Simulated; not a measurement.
# Scatterers in a linear Cu chain, part 4 of 6

Which defect blocks the current most, and in which spin?

DFT RPBE, plane waves, PAW; relaxation of a chain's period (the session's first sound run).

So far, conductance of the junction (G₀): step 5 (the open system, 13 atoms, spin collinear, defect one Cu …) 0.642. Also absolute moment (μB): step 4 (relaxation of the scattering region, 13 atoms, defect one …) 1.03; step 5 1.01.

## Step 7: Relaxing the junction, 14 atoms, defect N placed at the side, bridge site

This step: DFT RPBE, plane waves, PAW; relaxation of a junction in a chain, ends held.

System of this step: linear Cu chain, N placed at the side, bridge site. The cell holds 14 atoms: 13 Cu and 1 N. Cell: a = 7.500 Å, b = 7.500 Å, c = 30.475 Å, α = 90.0°, β = 90.0°, γ = 90.0°. Regions: held atoms, 7 atoms (7 Cu); free atoms, 7 atoms (6 Cu and 1 N). Vacuum lies along a and b. The structure's axis is c.

7 atoms at the defect are free to relax, while 7 stay where the perfect chain has them, so that the ends still repeat as a lead.

input.yaml

```yaml
crystal:
  lattice:
    - [7.5, 0.0, 0.0]
    - [0.0, 7.5, 0.0]
    - [0.0, 0.0, 30.4751046678]
  atoms:
    - { symbol: Cu, position: [0.5, 0.5, 0.0] }
    - { symbol: Cu, position: [0.5, 0.5, 0.076923077] }
    - { symbol: Cu, position: [0.5, 0.5, 0.153846154] }
    - { symbol: Cu, position: [0.5, 0.5, 0.230769231] }
    - { symbol: Cu, position: [0.5, 0.5, 0.307692308] }
    - { symbol: Cu, position: [0.5, 0.5, 0.384615385] }
    - { symbol: Cu, position: [0.5, 0.5, 0.461538462] }
    - { symbol: Cu, position: [0.5, 0.5, 0.538461538] }
    - { symbol: Cu, position: [0.5, 0.5, 0.615384615] }
    - { symbol: Cu, position: [0.5, 0.5, 0.692307692] }
    - { symbol: Cu, position: [0.5, 0.5, 0.769230769] }
    - { symbol: Cu, position: [0.5, 0.5, 0.846153846] }
    - { symbol: Cu, position: [0.5, 0.5, 0.923076923] }
    - { symbol: "N", position: [0.5, 0.705279346, 0.501820522], spin: 0.3 }
magnetization:
  spin_polarized: true
kpoints:
  mp_grid: { grid: [1, 1, 2] }
scf:
  occupations: { method: fermi_dirac, width: 0.05 }
hamiltonian:
  xc: rpbe
relax:
  constraints: [{ sites: [0, 1, 2, 3, 10, 11, 12] }]
  f_tol: 0.03
  max_steps: 40
```

Run with:

```
dft run input.yaml --threads 4 --pin off --max-ram 8192MiB --backend cpu --events-out ev --progress --plain --runs-dir out
```

Numbers of over 12 decimals in the logs are rounded to 6 here.

Output:

```text
[...]
Crystal: 14 atoms, lattice volume = 1714.225 Å³
Basis set: ecut = 420 eV, 33613 PW (Γ), exchange–correlation on 108×108×432 points (8 copies of the dense FFT grid, shifted against one another)
Bands: 152, of which v1, the nominal top of the filled ones, is band 126 counted from 1 (125 counted from 0)
Symmetry: 2 space group operations
[...]
k-points: 2
[...]
Starting moments: Σ|m| = 0.3 μB on 1 of 14 sites
[...]
SCF iter   1: F=—  HF=-86562.676666 eV  |F-HF|=—  |Δ(HF+E_count)|=         —  Δρ=3.06e-2 (↑2.94e-2 ↓3.06e-2)  dr2=5.75e1  dr2_m=3.06e-2  M=0.025 μB ∫|m|=0.103 μB  β_m=0.30  ethr=3.10e-3  ⟨swp⟩=7.5  Hψ=2659  notcnv=0  defer=12
[...]
SCF iter  18: F=-86556.173118 eV  HF=-86556.173133 eV  |F-HF|=1.47e-5  |Δ(HF+E_count)|=   1.96e-6  Δρ=1.51e-5 (↑1.43e-5 ↓1.51e-5)  dr2=1.34e-5  dr2_m=1.42e-7  M=1.434 μB ∫|m|=1.819 μB  ethr=8.93e-9  ⟨swp⟩=3.0  Hψ=1429  notcnv=0
SCF 1 converged in 18 iterations: F = -86556.173118 eV  dr2 = 1.34e-5
[...]
relax step   1: F+E_penalty+E_count = -86556.17311835 eV  Δ(F+E_penalty+E_count) = +0.000e0 eV  max|allowed force component| = 2.492e0 eV/Å  Δτ_max = 0.0000 Å  (18 SCF iters, dr2 threshold 2.25e-5 eV, accepted)
[...]
SCF iter  15: F=-86556.373829 eV  HF=-86556.373898 eV  |F-HF|=6.90e-5  |Δ(HF+E_count)|=   1.31e-5  Δρ=2.05e-5 (↑2.05e-5 ↓1.94e-5)  dr2=6.01e-5  dr2_m=1.60e-6  M=1.377 μB ∫|m|=1.682 μB  ethr=2.48e-8  ⟨swp⟩=1.0  Hψ=1451  notcnv=0
SCF 2 converged in 15 iterations: F = -86556.373829 eV  dr2 = 6.01e-5
relax step   2: F+E_penalty+E_count = -86556.37382901 eV  Δ(F+E_penalty+E_count) = -2.007e-1 eV  max|allowed force component| = 1.884e0 eV/Å  Δτ_max = 0.0884 Å  (15 SCF iters, dr2 threshold 1.00e-4 eV, accepted)
SCF iter   1: F=—  HF=-86556.536841 eV  |F-HF|=—  |Δ(HF+E_count)|=         —  Δρ=5.64e-3 (↑3.42e-3 ↓5.64e-3)  dr2=8.24e-1  dr2_m=1.19e-1  M=1.331 μB ∫|m|=1.633 μB  β_m=0.30  ethr=2.77e-3  ⟨swp⟩=4.5  Hψ=1296  notcnv=0  defer=60
[...]
SCF iter  18: F=-86556.592809 eV  HF=-86556.592838 eV  |F-HF|=2.92e-5  |Δ(HF+E_count)|=   4.24e-6  Δρ=1.28e-5 (↑1.28e-5 ↓1.01e-5)  dr2=8.18e-6  dr2_m=1.13e-6  M=1.274 μB ∫|m|=1.464 μB  ethr=2.38e-9  ⟨swp⟩=1.0  Hψ=1460  notcnv=0
SCF 3 converged in 18 iterations: F = -86556.592809 eV  dr2 = 8.18e-6
[...]
relax step   3: F+E_penalty+E_count = -86556.59280853 eV  Δ(F+E_penalty+E_count) = -2.190e-1 eV  max|allowed force component| = 7.624e-1 eV/Å  Δτ_max = 0.1940 Å  (18 SCF iters, dr2 threshold 1.00e-4 eV, accepted)
[... from here on, the SCF cycles and remarks between the steps are left out ...]
relax step   4: F+E_penalty+E_count = -86556.78022717 eV  Δ(F+E_penalty+E_count) = -1.874e-1 eV  max|allowed force component| = 3.911e-1 eV/Å  Δτ_max = 0.1982 Å  (9 SCF iters, dr2 threshold 9.52e-5 eV, accepted)
relax step   5: F+E_penalty+E_count = -86556.95506211 eV  Δ(F+E_penalty+E_count) = -1.748e-1 eV  max|allowed force component| = 3.045e-1 eV/Å  Δτ_max = 0.1983 Å  (13 SCF iters, dr2 threshold 2.50e-5 eV, accepted)
relax step   6: F+E_penalty+E_count = -86557.03011344 eV  Δ(F+E_penalty+E_count) = -7.505e-2 eV  max|allowed force component| = 1.614e-1 eV/Å  Δτ_max = 0.2000 Å  (12 SCF iters, dr2 threshold 2.44e-5 eV, accepted)
relax step   7: F+E_penalty+E_count = -86557.07814503 eV  Δ(F+E_penalty+E_count) = -4.803e-2 eV  max|allowed force component| = 4.543e-2 eV/Å  Δτ_max = 0.1987 Å  (13 SCF iters, dr2 threshold 7.32e-6 eV, accepted)
relax step   8: F+E_penalty+E_count = -86557.08600592 eV  Δ(F+E_penalty+E_count) = -7.861e-3 eV  max|allowed force component| = 2.770e-2 eV/Å  Δτ_max = 0.1510 Å  (18 SCF iters, accepted)
relax step   9: F+E_penalty+E_count = -86557.08912566 eV  Δ(F+E_penalty+E_count) = -3.120e-3 eV  max|allowed force component| = 2.226e-2 eV/Å  Δτ_max = 0.0892 Å  (14 SCF iters, accepted)
relax step  10: F+E_penalty+E_count = -86557.09286927 eV  Δ(F+E_penalty+E_count) = -3.744e-3 eV  max|allowed force component| = 3.365e-2 eV/Å  Δτ_max = 0.1932 Å  (17 SCF iters, accepted)
relax step  11: F+E_penalty+E_count = -86557.09352837 eV  Δ(F+E_penalty+E_count) = -6.591e-4 eV  max|allowed force component| = 3.103e-2 eV/Å  Δτ_max = 0.0523 Å  (14 SCF iters, accepted)
SCF iter   1: F=—  HF=-86557.094023 eV  |F-HF|=—  |Δ(HF+E_count)|=         —  Δρ=5.62e-4 (↑3.16e-4 ↓5.62e-4)  dr2=5.97e-3  dr2_m=1.25e-3  M=1.179 μB ∫|m|=1.382 μB  β_m=0.30  ethr=2.86e-5  ⟨swp⟩=4.5  Hψ=1248  notcnv=0  defer=72
[...]
SCF iter  12: F=-86557.093618 eV  HF=-86557.093618 eV  |F-HF|=1.16e-7  |Δ(HF+E_count)|=   7.12e-8  Δρ=9.56e-7 (↑9.38e-7 ↓9.56e-7)  dr2=8.79e-8  dr2_m=7.24e-10  M=1.177 μB ∫|m|=1.381 μB  ethr=3.97e-11  ⟨swp⟩=2.0  Hψ=1672  notcnv=0
SCF 12 converged in 12 iterations: F = -86557.093618 eV  dr2 = 8.79e-8
relax step  12: F+E_penalty+E_count = -86557.09361800 eV  Δ(F+E_penalty+E_count) = -8.963e-5 eV  max|allowed force component| = 1.890e-2 eV/Å  Δτ_max = 0.0250 Å  (12 SCF iters, accepted)
SCF converged after 12 iterations
Magnetization: 1.1774 μB (126.5887 up, 125.4113 down)
Absolute magnetization: 1.4025 μB (∫|ρ↑−ρ↓|, with the PAW one-centre terms)
[...]
Per-site moments (μB) at R_I (Å): [(-0.00464591, 0.966999), (0.00566176, 0.966999), (-0.00363839, 0.966999), (-0.000552349, 0.966999), (0.00260333, 0.987469), (0.0089089, 0.987469), (0.139343, 0.735430), (0.138985, 0.735542), (0.0088286, 0.988241), (0.0025422, 0.988241), (-0.00054862, 0.966999), (-0.00355393, 0.966999), (0.00563748, 0.966999), (0.537157, 0.735430)]
Free energy (F): -86557.093618 eV
[...]
Internal energy: -86556.991548 eV  (E = F + TS)
E sigma→0 (E₀):  -86557.042583 eV
Entropy (-TS):   -0.102070 eV (-7.291 meV/atom)
Fermi energy:    -3.008131 eV
[...]
--- Forces (eV/Å), atoms counted from 1 ---
  atom   1  Cu     0.00000000     0.02361355    -0.00030197
  atom   2  Cu     0.00000000    -0.01560162    -0.02386684
  atom   3  Cu     0.00000000    -0.08619161     0.06511580
  atom   4  Cu     0.00000000     0.09145422     0.41475966
  atom   5  Cu     0.00000000    -0.00623153    -0.00066428
  atom   6  Cu     0.00000000     0.00772549     0.00140521
  atom   7  Cu     0.00000000     0.00368648     0.01094474
  atom   8  Cu     0.00000000     0.01733837    -0.00720526
  atom   9  Cu     0.00000000    -0.00879191     0.00092856
  atom  10  Cu     0.00000000     0.00476280    -0.00415250
  atom  11  Cu     0.00000000     0.08901487    -0.41771243
  atom  12  Cu     0.00000000    -0.08631054    -0.06581181
  atom  13  Cu     0.00000000    -0.01547565     0.02449785
  atom  14  N      0.00000000    -0.01889720     0.00205825
  max |Σ_I F_I| component: 9.57e-5 eV/Å
--- Relaxed structure (12 steps of the walk, 12 accepted, 0 SCFs on fresh bases) ---
  F+E_penalty+E_count = -86557.09361800 eV   max|allowed force component| = 1.890e-2 eV/Å
  atoms:
    - { symbol: Cu, position: [0.5, 0.5, 0.0] }
    - { symbol: Cu, position: [0.5, 0.5, 0.076923077] }
    - { symbol: Cu, position: [0.5, 0.5, 0.153846154] }
    - { symbol: Cu, position: [0.5, 0.5, 0.230769] }
    - { symbol: Cu, position: [0.5, 0.385457, 0.305729] }
    - { symbol: Cu, position: [0.5, 0.512897, 0.377747] }
    - { symbol: Cu, position: [0.5, 0.421237, 0.454083] }
    - { symbol: Cu, position: [0.5, 0.420747, 0.546050] }
    - { symbol: Cu, position: [0.5, 0.514014, 0.622325] }
    - { symbol: Cu, position: [0.5, 0.385177, 0.694260] }
    - { symbol: Cu, position: [0.5, 0.5, 0.769231] }
    - { symbol: Cu, position: [0.5, 0.5, 0.846154] }
    - { symbol: Cu, position: [0.5, 0.5, 0.923076923] }
    - { symbol: N, position: [0.5, 0.567978, 0.500108] }
```

Elapsed: 8.2 min, on 4 threads of Intel Xeon Platinum 8259CL at 2.50GHz (Skylake/Cascade Lake), shared host; peak memory 4.1 GiB.

The steps of the relaxation:

```
step  energy less that of the first step (eV)  largest force component (eV/Å)
   1                                   0.0000                          2.4922
   2                                  -0.2007                          1.8841
   3                                  -0.4197                          0.7624
   4                                  -0.6071                          0.3911
   5                                  -0.7819                          0.3045
   6                                  -0.8570                          0.1614
   7                                  -0.9050                          0.0454
   8                                  -0.9129                          0.0277
   9                                  -0.9160                          0.0223
  10                                  -0.9198                          0.0337
  11                                  -0.9204                          0.0310
  12                                  -0.9205                          0.0189
```

The run keeps the 2 symmetry operations that it works with, so distortions that break them were not tested.

The atoms that moved most (Å):

```
atom     dx      dy      dz  length
 N14  0.000  -1.030  -0.052   1.031
Cu10  0.000  -0.861   0.060   0.863
 Cu5  0.000  -0.859  -0.060   0.861
 Cu8  0.000  -0.594   0.231   0.638
 Cu7  0.000  -0.591  -0.227   0.633
 Cu9  0.000   0.105   0.212   0.236
 Cu6  0.000   0.097  -0.209   0.231
```

The relaxed structure:

```cif
data_structure
_symmetry_space_group_name_H-M 'P 1'
_symmetry_Int_Tables_number 1
_cell_length_a 7.5000
_cell_length_b 7.5000
_cell_length_c 30.4751
_cell_angle_alpha 90.000
_cell_angle_beta 90.000
_cell_angle_gamma 90.000
_cell_volume 1714.22
loop_
_atom_site_label
_atom_site_type_symbol
_atom_site_fract_x
_atom_site_fract_y
_atom_site_fract_z
_atom_site_occupancy
Cu1 Cu 0.50000 0.50000 0.00000 1
Cu2 Cu 0.50000 0.50000 0.07692 1
Cu3 Cu 0.50000 0.50000 0.15385 1
Cu4 Cu 0.50000 0.50000 0.23077 1
Cu5 Cu 0.50000 0.38546 0.30573 1
Cu6 Cu 0.50000 0.51290 0.37775 1
Cu7 Cu 0.50000 0.42124 0.45408 1
Cu8 Cu 0.50000 0.42075 0.54605 1
Cu9 Cu 0.50000 0.51401 0.62233 1
Cu10 Cu 0.50000 0.38518 0.69426 1
Cu11 Cu 0.50000 0.50000 0.76923 1
Cu12 Cu 0.50000 0.50000 0.84615 1
Cu13 Cu 0.50000 0.50000 0.92308 1
N14 N 0.50000 0.56798 0.50011 1
```

This step gave:

```yaml
energy_at_zero_smearing: -86557.0426 eV
total_moment: 1.177 μB
absolute_moment: 1.402 μB
```

Site moment by atom:

```
atom  site moment (μB)
 Cu1            -0.005
 Cu2             0.006
 Cu3            -0.004
 Cu4            -0.001
 Cu5             0.003
 Cu6             0.009
 Cu7             0.139
 Cu8             0.139
 Cu9             0.009
Cu10             0.003
Cu11            -0.001
Cu12            -0.004
Cu13             0.006
 N14             0.537
```

The largest force component on a free atom ends at 0.019 eV/Å, under the limit of 0.03. N ends nearest to Cu at 1.78 Å and Cu at 1.78 Å; its sphere holds +0.54 μB. 4 atoms of the wire itself, hydrogen apart, moved by over 0.45 Å, up to 0.86 Å.

## Step 8: Transmission between the leads, 14 atoms, spin collinear, defect N placed at the side, bridge site

This step: DFT RPBE, plane waves, PAW; transmission of a junction in a chain.

The transmission is computed for this geometry in the same way.

input.yaml

```yaml
crystal:
  lattice:
    - [7.5, 0.0, 0.0]
    - [0.0, 7.5, 0.0]
    - [0.0, 0.0, 30.4751046678]
  atoms:
    - { symbol: Cu, position: [0.5, 0.5, 0.0] }
    - { symbol: Cu, position: [0.5, 0.5, 0.076923077] }
    - { symbol: Cu, position: [0.5, 0.5, 0.153846154] }
    - { symbol: Cu, position: [0.5, 0.5, 0.230769231] }
    - { symbol: Cu, position: [0.5, 0.3854571202, 0.3057285364] }
    - { symbol: Cu, position: [0.5, 0.5128969742, 0.3777471137] }
    - { symbol: Cu, position: [0.5, 0.4212367455, 0.4540826306], spin: 0.14 }
    - { symbol: Cu, position: [0.5, 0.4207469638, 0.5460497639], spin: 0.14 }
    - { symbol: Cu, position: [0.5, 0.5140144352, 0.6223251795] }
    - { symbol: Cu, position: [0.5, 0.3851767131, 0.6942601268] }
    - { symbol: Cu, position: [0.5, 0.5, 0.769230769] }
    - { symbol: Cu, position: [0.5, 0.5, 0.846153846] }
    - { symbol: Cu, position: [0.5, 0.5, 0.923076923] }
    - { symbol: "N", position: [0.5, 0.5679779471, 0.500107959], spin: 0.54 }
magnetization:
  spin_polarized: true
kpoints:
  mp_grid: { grid: [1, 1, 4] }
scf:
  occupations: { method: fermi_dirac, width: 0.05 }
hamiltonian:
  xc: rpbe
output:
  transmission:
    e_range: [-2, 2]
    de: 0.035
    kmesh: [1, 1]
    reduced_basis: true
    leads: [[12, 0]]
  dos: { projected: true, e_range: [-4, 3] }
  write_potential: true
  write_density: true
  volumetric_format: npy
```

Output:

```text
[...]
Crystal: 14 atoms, lattice volume = 1714.225 Å³
Basis set: ecut = 420 eV, 33613 PW (Γ)
Bands: 152, of which v1, the nominal top of the filled ones, is band 126 counted from 1 (125 counted from 0)
Symmetry: 2 space group operations
[...]
k-points: 3 of 4 (time reversal used)
[...]
Starting moments: Σ|m| = 0.82 μB on 3 of 14 sites
[...]
SCF iter   1: F=—  HF=-86564.121664 eV  |F-HF|=—  |Δ(HF+E_count)|=         —  Δρ=3.28e-2 (↑2.77e-2 ↓3.28e-2)  dr2=5.50e1  dr2_m=1.79e-1  M=0.693 μB ∫|m|=0.775 μB  β_m=0.30  ethr=3.10e-3  ⟨swp⟩=7.0  Hψ=3831  notcnv=0  defer=25
[...]
SCF iter  26: F=-86557.092671 eV  HF=-86557.092671 eV  |F-HF|=8.39e-8  |Δ(HF+E_count)|=   2.15e-8  Δρ=1.02e-6 (↑1.02e-6 ↓9.51e-7)  dr2=5.25e-8  dr2_m=1.32e-9  M=1.164 μB ∫|m|=1.333 μB  ethr=3.97e-11  ⟨swp⟩=11.3  Hψ=3978  notcnv=0
SCF 1 converged in 26 iterations: F = -86557.092671 eV  dr2 = 5.25e-8
[...]
transmission: 76 of 456 steps passed
transmission: 114 of 456 steps passed
[...]
transmission: 456 of 456 steps passed
[...]
SCF converged after 26 iterations
Magnetization: 1.1637 μB (126.5818 up, 125.4182 down)
Absolute magnetization: 1.3515 μB (∫|ρ↑−ρ↓|, with the PAW one-centre terms)
[...]
Per-site moments (μB) at R_I (Å): [(-0.00300732, 0.966999), (0.005869, 0.966999), (-0.00152723, 0.966999), (0.000341096, 0.966999), (0.00210032, 0.987469), (0.0088568, 0.987469), (0.136868, 0.735430), (0.136522, 0.735542), (0.00876274, 0.988241), (0.00205797, 0.988241), (0.000344435, 0.966999), (-0.00145301, 0.966999), (0.00585765, 0.966999), (0.534496, 0.735430)]
Free energy (F): -86557.092671 eV
[...]
Internal energy: -86556.977709 eV  (E = F + TS)
E sigma→0 (E₀):  -86557.035190 eV
Entropy (-TS):   -0.114962 eV (-8.212 meV/atom)
Fermi energy:    -3.040024 eV
[...]
--- Band table (eV; the first three rows and the last of 6) ---
  k-point 0 ↑: bands = [... 122 lower, -3.2965, -3.2120, -3.1827, -3.1671, -3.0047, -2.8424, -1.9936, -1.6602, ... 22 higher]
  k-point 1 ↑: bands = [... 122 lower, -3.2980, -3.2146, -3.1902, -3.1668, -3.1226, -2.6836, -2.1492, -1.5238, ... 22 higher]
  k-point 2 ↑: bands = [... 122 lower, -3.2996, -3.2740, -3.2070, -3.1666, -3.1661, -2.5083, -2.3321, -1.4079, ... 22 higher]
  k-point 2 ↓: bands = [... 122 lower, -3.2298, -3.2014, -3.1668, -3.1571, -2.4174, -2.2887, -2.1807, -1.3256, ... 22 higher]
--- Transmission ---
  basis      : 497 plane waves across, 38 finite elements along
  points     : 1, standing for a mesh of 1 x 1
[...]
filled         : 39.3 meV over the level at which it is neutral
    channels       : 1.000000e0 up, 1.000000e0 down
[...]
junction   : crystal 0 to crystal 0, 0.47 to 28.60 Å
    transmission   : 6.822293e-1 up, 7.829041e-1 down
[...]
conductance    : 1.0125e14 S/m² at 300 K (1.0224e14 on every other energy)
[...]
resistance     : 3.1097e-3 Ω µm² beyond half of each lead's own
```

Elapsed: 4.4 min, on 4 threads; peak memory 4.5 GiB.

Numbers from this step:

| Quantity | Value |
| --- | --- |
| energy at zero smearing | -86557.0352 eV |
| total moment | 1.164 μB |
| absolute moment | 1.351 μB |
| transmission at the energy nearest the Fermi level, spin up | 0.6822 |
| transmission at the energy nearest the Fermi level, spin down | 0.7829 |
| step of the lead's Hamiltonian | 18.2 meV |
| conductance of the junction | 0.7351 G₀ |

Table of transmission by energy, zero at the Fermi level:

```
energy (eV)  spin up  spin down
     -2.000    0.972      0.960
     -1.895    0.369      0.929
     -1.790    0.131      0.422
     -1.615    0.175     7.0e-5
     -1.475    0.641      0.380
     -1.405    0.490      0.409
     -1.195    0.176     0.0871
     -0.985    0.821      0.299
     -0.915     2.10      0.763
     -0.845    0.955       1.45
     -0.810    0.655       1.06
     -0.705     2.30       1.58
     -0.670     1.97       1.82
     -0.600     1.63       1.39
     -0.425     1.65      0.460
     -0.390    0.896      0.578
     -0.215    0.852      0.823
     -0.005    0.682      0.783
      0.205    0.724      0.843
      0.415    0.762      0.875
      0.590    0.765      0.881
      0.800    0.711      0.855
      1.010    0.590      0.778
      1.185    0.463      0.665
      1.395    0.328      0.497
      1.605    0.238      0.349
      1.815    0.193      0.252
```

The open channels of the lead by energy, zero at the Fermi level:

```
energy (eV)  spin up  spin down
     -2.000        1          1
     -1.790        1          1
     -1.615        1          1
     -1.405        3          3
     -1.195        3          3
     -0.985        3          3
     -0.810        4          4
     -0.600        6          6
     -0.390        4          4
     -0.215        4          4
     -0.005        1          1
      0.205        1          1
      0.415        1          1
      0.590        1          1
      0.800        1          1
      1.010        1          1
      1.185        1          1
      1.395        1          1
      1.605        1          1
      1.815        1          1
```

Projected DOS an atom over height of the atomic layer and energy from the Fermi level. Layers: Cu Cu Cu Cu Cu Cu Cu N Cu Cu Cu Cu Cu Cu (hydrogen named only where alone); broadened by a Gaussian of 0.15 eV, since few k-points sample the long cell.

Values in states/eV, 22 rows by 14 columns, each cell a mean:
```
 0.3  0.2  0.1  0.3  0.3  0.1  0.2  0.3  0.2  0.1  0.3  0.2  0.1  0.2
 0.1  0.2  0.2  0.1  0.2  0.2  0.2  0.9  0.2  0.2  0.2  0.1  0.2  0.2
 0.1  0.3  0.3  0.1  0.4  0.2  0.4  2.1  0.4  0.2  0.4  0.1  0.3  0.3
 0.3  0.2  0.3  0.2  0.2  0.2  0.3  0.9  0.3  0.2  0.2  0.2  0.3  0.2
 0.5  0.2  0.4  0.3  0.2  0.3  0.2  0.4  0.2  0.3  0.2  0.3  0.4  0.2
 1.0  1.2  1.0  0.8  0.4  0.3  0.2  0.4  0.2  0.3  0.4  0.8  1.0  1.2
 3.7  4.1  4.5  3.8  1.6  0.8  0.3  0.7  0.3  0.8  1.5  3.8  4.5  4.1
 8.0  7.3  8.8  8.9  5.9  3.6  1.0  1.8  1.0  3.5  5.9  8.9  8.8  7.3
11.2 11.2 10.7 11.3 10.8  9.4  1.5  2.2  1.5  9.2 10.8 11.3 10.7 11.2
 7.3  7.8  6.7  7.3  9.0 12.5  1.6  1.5  1.6 12.5  9.1  7.3  6.7  7.8
 3.5  3.3  3.3  3.9  5.6  7.5  1.3  0.6  1.3  7.6  5.6  3.9  3.3  3.3
 3.2  3.5  3.7  3.1  4.3  3.9  1.6  0.2  1.5  3.9  4.3  3.1  3.7  3.5
 2.5  2.7  2.1  1.6  2.2  1.4  3.7  0.1  3.6  1.4  2.2  1.6  2.1  2.7
 0.6  0.6  0.5  0.6  1.2  1.0  9.0  0.1  8.9  1.1  1.2  0.6  0.5  0.6
 0.5  0.4  0.3  0.6  0.9  0.9  7.1  0.1  7.2  0.9  1.0  0.6  0.3  0.4
 0.5  0.3  0.4  0.7  0.7  0.8  3.5  0.1  3.5  0.8  0.7  0.7  0.4  0.3
 0.3  0.5  0.8  0.7  0.8  1.3  3.0  0.5  3.0  1.3  0.7  0.7  0.8  0.5
 0.7  0.9  0.9  0.7  0.5  0.6  1.7  0.5  1.7  0.6  0.5  0.7  0.9  0.9
 0.9  0.8  0.6  0.3  0.1  0.1  0.4  0.2  0.4  0.1  0.1  0.3  0.6  0.8
 0.1  0.1  0.1  0.0  0.0  0.1  1.2  1.3  1.2  0.1  0.0  0.0  0.1  0.1
 0.0  0.0  0.0  0.0  0.0  0.1  1.8  2.0  1.8  0.1  0.0  0.0  0.0  0.0
 0.0  0.0  0.0  0.0  0.0  0.0  0.6  0.7  0.6  0.0  0.0  0.0  0.0  0.0
```
Columns: height of the atomic layer (Å) from 0 to 28.1 (not evenly spaced); rows upwards: energy from the Fermi level (eV) from -3.98 to 1.47.

Site moment by atom:

```
atom  site moment (μB)
 Cu1            -0.003
 Cu2             0.006
 Cu3            -0.002
 Cu4             0.000
 Cu5             0.002
 Cu6             0.009
 Cu7             0.137
 Cu8             0.137
 Cu9             0.009
Cu10             0.002
Cu11             0.000
Cu12            -0.001
Cu13             0.006
 N14             0.534
```

The conductance is 0.735 G₀, with 1 spin-up and 1 spin-down channels open in the lead. The lead's Hamiltonian steps by 18.2 meV, which the program lets pass, though it counts in the error estimate.

(Part 4 of 6 ends here.)

[Logs are printed without paths, hosts, clocks, repeated set-up lines and the standing remarks that a program may print on its own settings, such as how far it seeks lower states.]

[Hosts, paths, dates, database ids (printed as entryN), source tags and the programs' standing remarks are cut or masked in the printed files.]
